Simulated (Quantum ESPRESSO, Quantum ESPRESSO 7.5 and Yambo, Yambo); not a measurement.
# Beyond one shot: HfS2 (1T monolayer)

Wanted: G0W0 and self-consistent gaps of HfS2 (1T monolayer).

Calculated with Quantum ESPRESSO 7.5 and Yambo 5.3.0; PBE and many-body steps on it, plane waves.

This is a report of a sequence of runs, with most program output left out.

## (1) The starting structure

The cell holds 3 atoms: 1 Hf and 2 S. Cell: a = 3.654 Å, b = 3.654 Å, c = 16.000 Å, α = 90.0°, β = 90.0°, γ = 120.0°. It derives from  ([{'formula': 'HfS2', 'spacegroup': 164, 'source': 'prototype of the bulk crystal'}]). Vacuum lies along c.

The structure was relaxed with PBE. The runs that relaxed it are not among those shown. Spin-orbit coupling is left out unless a step names it.

## (2) Empty states on the mesh, 6×6×1 mesh, 81 bands

This step: Quantum ESPRESSO 7.5; DFT, PBE, plane waves, norm-conserving pseudopotentials.

The sums over transitions need many empty states on a uniform mesh; this step solves for them.

Input file pw.in:

```
&control
  calculation = 'nscf'
  prefix = 'x'
  outdir = 'o'
  pseudo_dir = 'pseudo'
/
&system
  ibrav = 0
  nat = 3
  ntyp = 2
  ecutwfc = 50.0
  nbnd = 81
  force_symmorphic = .true.
/
&electrons
  conv_thr = 1e-9
  electron_maxstep = 80
  diago_full_acc = .true.
  diago_thr_init = 5e-6
/
ATOMIC_SPECIES
  Hf 178.49 Hf.upf
  S 32.06 S.upf
CELL_PARAMETERS angstrom
  3.6538054901 -0.0000000000 0.0000000000
  -1.8269027450 3.1642883749 0.0000000000
  0.0000000000 0.0000000000 16.0000000000
ATOMIC_POSITIONS crystal
  Hf 0.0000000000 0.0000000000 0.5000000000
  S 0.3333333333 0.6666666667 0.5901837155
  S 0.6666666667 0.3333333333 0.4098162845
K_POINTS automatic
  6 6 1 0 0 0
```

Launch:

```bash
$ OMP_NUM_THREADS=1 mpirun -n 8 pw.x -nk 4 -in pw.in > pw.out
```

The job ended after 6.7 s (8 MPI ranks of Arm Neoverse V1, shared host; peak memory 0.6 GiB; 53 s of CPU time).

Numbers from this step:

* gap: 1.346 eV
* k of the valence top: 0, 0, 0
* k of the conduction bottom: 0, -0.5, 0
* least direct gap: 2.103 eV
* k points computed: 7
* lowest point of the top converged band, above the valence top: 29.06 eV

On this mesh the gap is 1.346 eV.

The density comes from a self-consistent run that is not shown.

## (3) Conversion and set-up

This step: Yambo 5.3.0; conversion and set-up on PBE, plane waves, norm-conserving pseudopotentials.

The states are converted to the many-body program's format and the q mesh is built.

Launch:

```bash
$ (cd o/x.save; p2y > p2y.log; mv SAVE ../..); yambo > setup.log
```

## (4) G0W0

Now the one-shot GW correction: screening in the RPA, then the self-energy of the levels asked for.

This step: G0W0 on PBE, plane waves, norm-conserving pseudopotentials.

Input file gw1.in:

```
HF_and_locXC
gw0
dyson
ppa
em1d
rim_cut
rim_w
RandQpts= 3000000
RandGvec= 100 RL
CUTGeo= "slab z"
RandGvecW= 9 RL
EXXRLvcs= 50 Ry
VXCRLvcs= 200 Ry
Chimod= "HARTREE"
% BndsRnXp
 1 | 81 |
%
NGsBlkXp= 7 Ry
% LongDrXp
 1 | 1 | 0 |
%
% GbndRnge
 1 | 81 |
%
DysSolver= "n"
ExtendOut
PPAPntXp= 27.21138 eV
% QPkrange
 1 | 1 | 11 | 14 |
 4 | 4 | 11 | 14 |
%
```

Launch:

```bash
$ OMP_NUM_THREADS=2 mpirun -n 4 yambo -F gw1.in -J gw1 -C gw1 > gw1.log
```

This step gave:

* G0W0 gap on the points computed: 3.006 eV
* starting gap on the mesh: 1.346 eV
* k of the valence top: 0, 0, 0
* k of the conduction bottom: 0, -0.5, 0
* least direct G0W0 gap on the computed points: 4.026 eV
* Z at the valence top: 0.7612
* Z at the conduction bottom: 0.7758

The gap on the mesh goes from 1.35 eV to 3.01 eV, a correction of +1.66 eV.

## (5) evGW0, cycle 1

This step: evGW0 on PBE, plane waves, norm-conserving pseudopotentials.

gw3.in, as its differences from gw1.in of step 4:

```diff
@@ -28,4 +28,4 @@
 % QPkrange
- 1 | 1 | 11 | 14 |
- 4 | 4 | 11 | 14 |
+ 1 | 7 | 5 | 17 |
 %
+GfnQPdb= "E < ./gw2/ndb.QP"
```

Launch:

```bash
$ OMP_NUM_THREADS=2 mpirun -n 4 yambo -F gw3.in -J gw3,gw1_W -C gw3 > gw3.log
```

This step gave:

```yaml
quasiparticle_gap_on_the_mesh: 3.270 eV
gap_of_the_density_functional_on_the_mesh: 1.346 eV
k_of_the_valence_top: 0, 0, 0
k_of_the_conduction_bottom: 0, -0.5, 0
least_direct_quasiparticle_gap_on_the_computed_points: 4.351 eV
z_at_the_valence_top: 0.7670
z_at_the_conduction_bottom: 0.8107
```

Against G0W0 in Yambo (6×6×1 mesh, 81 bands, screening to 95.2 eV, Godby-Needs plasmon pole), the gap moves by +0.264 eV.

The program's own table gives 3.584 eV, which is too large where the input levels are shifted: this version takes Σc at the unshifted level E₀, yet steps from the shifted one. The value above is the Newton step from E₀, E₀ + Z(Σc + Σx − Vxc), rebuilt from the printed columns.

## (6) evGW0, cycle 2

The corrected levels of the last cycle go back in.

gw4.in, as its differences from gw3.in of step 5:

```diff
@@ -30,2 +30,2 @@
 %
-GfnQPdb= "E < ./gw2/ndb.QP"
+GfnQPdb= "E < ./gw3_fix/ndb.QP"
```

Launch:

```bash
$ OMP_NUM_THREADS=2 mpirun -n 4 yambo -F gw4.in -J gw4,gw1_W -C gw4 > gw4.log
```

Numbers from this step:

| Quantity | Value |
| --- | --- |
| quasiparticle gap on the mesh | 3.310 eV |
| gap of the density functional on the mesh | 1.346 eV |
| k of the valence top | 0, 0, 0 |
| k of the conduction bottom | 0, -0.5, 0 |
| least direct quasiparticle gap on the computed points | 4.401 eV |

Against the cycle before, the gap moves by +0.040 eV.

The program's own table gives 3.665 eV, which is too large where the input levels are shifted: this version takes Σc at the unshifted level E₀, yet steps from the shifted one. The value above is the Newton step from E₀, E₀ + Z(Σc + Σx − Vxc), rebuilt from the printed columns.

## (7) evGW0, cycle 3

gw5.in, as its differences from gw4.in of step 6:

```diff
@@ -30,2 +30,2 @@
 %
-GfnQPdb= "E < ./gw3_fix/ndb.QP"
+GfnQPdb= "E < ./gw4_fix/ndb.QP"
```

Launch:

```bash
$ OMP_NUM_THREADS=2 mpirun -n 4 yambo -F gw5.in -J gw5,gw1_W -C gw5 > gw5.log
```

Numbers from this step:

- quasiparticle gap on the mesh: 3.315 eV
- gap of the density functional on the mesh: 1.346 eV
- k of the valence top: 0, 0, 0
- k of the conduction bottom: 0, -0.5, 0
- least direct quasiparticle gap on the computed points: 4.408 eV

Against the cycle before, the gap moves by +0.006 eV.

The program's own table gives 3.677 eV, which is too large where the input levels are shifted: this version takes Σc at the unshifted level E₀, yet steps from the shifted one. The value above is the Newton step from E₀, E₀ + Z(Σc + Σx − Vxc), rebuilt from the printed columns.

## (8) evGW, cycle 1

This step: evGW on PBE, plane waves, norm-conserving pseudopotentials.

gw6.in, as its differences from gw5.in of step 7:

```diff
@@ -30,2 +30,3 @@
 %
-GfnQPdb= "E < ./gw4_fix/ndb.QP"
+GfnQPdb= "E < ./gw2/ndb.QP"
+XfnQPdb= "E < ./gw2/ndb.QP"
```

Launch:

```bash
$ OMP_NUM_THREADS=2 mpirun -n 4 yambo -F gw6.in -J gw6 -C gw6 > gw6.log
```

This step gave:

* quasiparticle gap on the mesh: 3.637 eV
* gap of the density functional on the mesh: 1.346 eV
* k of the valence top: 0, 0, 0
* k of the conduction bottom: 0, -0.5, 0
* least direct quasiparticle gap on the computed points: 4.756 eV

Against G0W0 in Yambo (6×6×1 mesh, 81 bands, screening to 95.2 eV, Godby-Needs plasmon pole), the gap moves by +0.631 eV.

The program's own table gives 3.905 eV, which is too large where the input levels are shifted: this version takes Σc at the unshifted level E₀, yet steps from the shifted one. The value above is the Newton step from E₀, E₀ + Z(Σc + Σx − Vxc), rebuilt from the printed columns.

## (9) evGW, cycle 2

gw7.in, as its differences from gw6.in of step 8:

```diff
@@ -30,3 +30,3 @@
 %
-GfnQPdb= "E < ./gw2/ndb.QP"
-XfnQPdb= "E < ./gw2/ndb.QP"
+GfnQPdb= "E < ./gw6_fix/ndb.QP"
+XfnQPdb= "E < ./gw6_fix/ndb.QP"
```

Launch:

```bash
$ OMP_NUM_THREADS=2 mpirun -n 4 yambo -F gw7.in -J gw7 -C gw7 > gw7.log
```

Numbers from this step:

| Quantity | Value |
| --- | --- |
| quasiparticle gap on the mesh | 3.834 eV |
| gap of the density functional on the mesh | 1.346 eV |
| k of the valence top | 0, 0, 0 |
| k of the conduction bottom | 0, -0.5, 0 |
| least direct quasiparticle gap on the computed points | 4.982 eV |

Against the cycle before, the gap moves by +0.197 eV.

The program's own table gives 4.168 eV, which is too large where the input levels are shifted: this version takes Σc at the unshifted level E₀, yet steps from the shifted one. The value above is the Newton step from E₀, E₀ + Z(Σc + Σx − Vxc), rebuilt from the printed columns.

## (10) evGW, cycle 3

gw8.in, as its differences from gw7.in of step 9:

```diff
@@ -30,3 +30,3 @@
 %
-GfnQPdb= "E < ./gw6_fix/ndb.QP"
-XfnQPdb= "E < ./gw6_fix/ndb.QP"
+GfnQPdb= "E < ./gw7_fix/ndb.QP"
+XfnQPdb= "E < ./gw7_fix/ndb.QP"
```

Launch:

```bash
$ OMP_NUM_THREADS=2 mpirun -n 4 yambo -F gw8.in -J gw8 -C gw8 > gw8.log
```

This step gave:

| Property | Result |
| --- | --- |
| quasiparticle gap on the mesh | 3.893 eV |
| gap of the density functional on the mesh | 1.346 eV |
| k of the valence top | 0, 0, 0 |
| k of the conduction bottom | 0, -0.5, 0 |
| least direct quasiparticle gap on the computed points | 5.049 eV |

Against the cycle before, the gap moves by +0.059 eV.

The program's own table gives 4.244 eV, which is too large where the input levels are shifted: this version takes Σc at the unshifted level E₀, yet steps from the shifted one. The value above is the Newton step from E₀, E₀ + Z(Σc + Σx − Vxc), rebuilt from the printed columns.

## (11) evGW, cycle 4

gw9.in, as its differences from gw8.in of step 10:

```diff
@@ -30,3 +30,3 @@
 %
-GfnQPdb= "E < ./gw7_fix/ndb.QP"
-XfnQPdb= "E < ./gw7_fix/ndb.QP"
+GfnQPdb= "E < ./gw8_fix/ndb.QP"
+XfnQPdb= "E < ./gw8_fix/ndb.QP"
```

Launch:

```bash
$ OMP_NUM_THREADS=2 mpirun -n 4 yambo -F gw9.in -J gw9 -C gw9 > gw9.log
```

This step gave:

```
quasiparticle gap on the mesh                         : 3.911 eV
gap of the density functional on the mesh             : 1.346 eV
k of the valence top                                  : 0, 0, 0
k of the conduction bottom                            : 0, -0.5, 0
least direct quasiparticle gap on the computed points : 5.069 eV
```

Against the cycle before, the gap moves by +0.018 eV.

The program's own table gives 4.268 eV, which is too large where the input levels are shifted: this version takes Σc at the unshifted level E₀, yet steps from the shifted one. The value above is the Newton step from E₀, E₀ + Z(Σc + Σx − Vxc), rebuilt from the printed columns.

## (12) evGW, cycle 5

gw10.in, as its differences from gw9.in of step 11:

```diff
@@ -30,3 +30,3 @@
 %
-GfnQPdb= "E < ./gw8_fix/ndb.QP"
-XfnQPdb= "E < ./gw8_fix/ndb.QP"
+GfnQPdb= "E < ./gw9_fix/ndb.QP"
+XfnQPdb= "E < ./gw9_fix/ndb.QP"
```

Launch:

```bash
$ OMP_NUM_THREADS=2 mpirun -n 4 yambo -F gw10.in -J gw10 -C gw10 > gw10.log
```

This step gave:

```yaml
quasiparticle_gap_on_the_mesh: 3.916 eV
gap_of_the_density_functional_on_the_mesh: 1.346 eV
k_of_the_valence_top: 0, 0, 0
k_of_the_conduction_bottom: 0, -0.5, 0
least_direct_quasiparticle_gap_on_the_computed_points: 5.075 eV
```

Against the cycle before, the gap moves by +0.005 eV.

The program's own table gives 4.274 eV, which is too large where the input levels are shifted: this version takes Σc at the unshifted level E₀, yet steps from the shifted one. The value above is the Newton step from E₀, E₀ + Z(Σc + Σx − Vxc), rebuilt from the printed columns.

## (13) The runs together

```
           run   mesh  bands  screening cutoff (eV)  DFT gap (eV)  gap on the mesh (eV)  direct (eV)
          G0W0  6×6×1     81                   95.2         1.346                 3.006        4.026
evGW0, cycle 1  6×6×1     81                   95.2         1.346                 3.270        4.351
evGW0, cycle 2  6×6×1     81                   95.2         1.346                 3.310        4.401
evGW0, cycle 3  6×6×1     81                   95.2         1.346                 3.315        4.408
 evGW, cycle 1  6×6×1     81                   95.2         1.346                 3.637        4.756
 evGW, cycle 2  6×6×1     81                   95.2         1.346                 3.834        4.982
 evGW, cycle 3  6×6×1     81                   95.2         1.346                 3.893        5.049
 evGW, cycle 4  6×6×1     81                   95.2         1.346                 3.911        5.069
 evGW, cycle 5  6×6×1     81                   95.2         1.346                 3.916        5.075
```

## (14) Summary of results

| Property | Result |
| --- | --- |
| G0W0 | 3.006 eV |
| evGW0, cycle 1 | 3.270 eV |
| evGW0, cycle 2 | 3.310 eV |
| evGW0, cycle 3 | 3.315 eV |
| evGW, cycle 1 | 3.637 eV |
| evGW, cycle 2 | 3.834 eV |
| evGW, cycle 3 | 3.893 eV |
| evGW, cycle 4 | 3.911 eV |
| evGW, cycle 5 | 3.916 eV |
| known limits | not at the basis limit; no spin-orbit coupling |

What this shows: evGW0 ends at 3.32 eV, +0.31 eV from G0W0, after 3 cycles; the last moved the gap by 0.006 eV. evGW ends at 3.92 eV, +0.91 eV from G0W0, after 5 cycles; the last moved the gap by 0.005 eV. Bands and cutoff are finite, so the gap is not at the basis limit. The miss can reach some tenths of an eV and take either sign; the mesh is an error of its own. The many-body steps are scalar-relativistic: spin-orbit coupling is not in them.

[Paths, hosts, dates, memory and timing lines, banners, echoed tables and standing remarks are left out of the program output.]

[Logs are printed without paths, hosts, clocks, repeated set-up lines and the standing remarks that a program may print on its own settings, such as how far it seeks lower states.]

[Runs of the session that timed out or met a known fault of the program may be left out.]

[Hosts, paths, dates, database ids (printed as entryN), source tags and the programs' standing remarks are cut or masked in the printed files.]
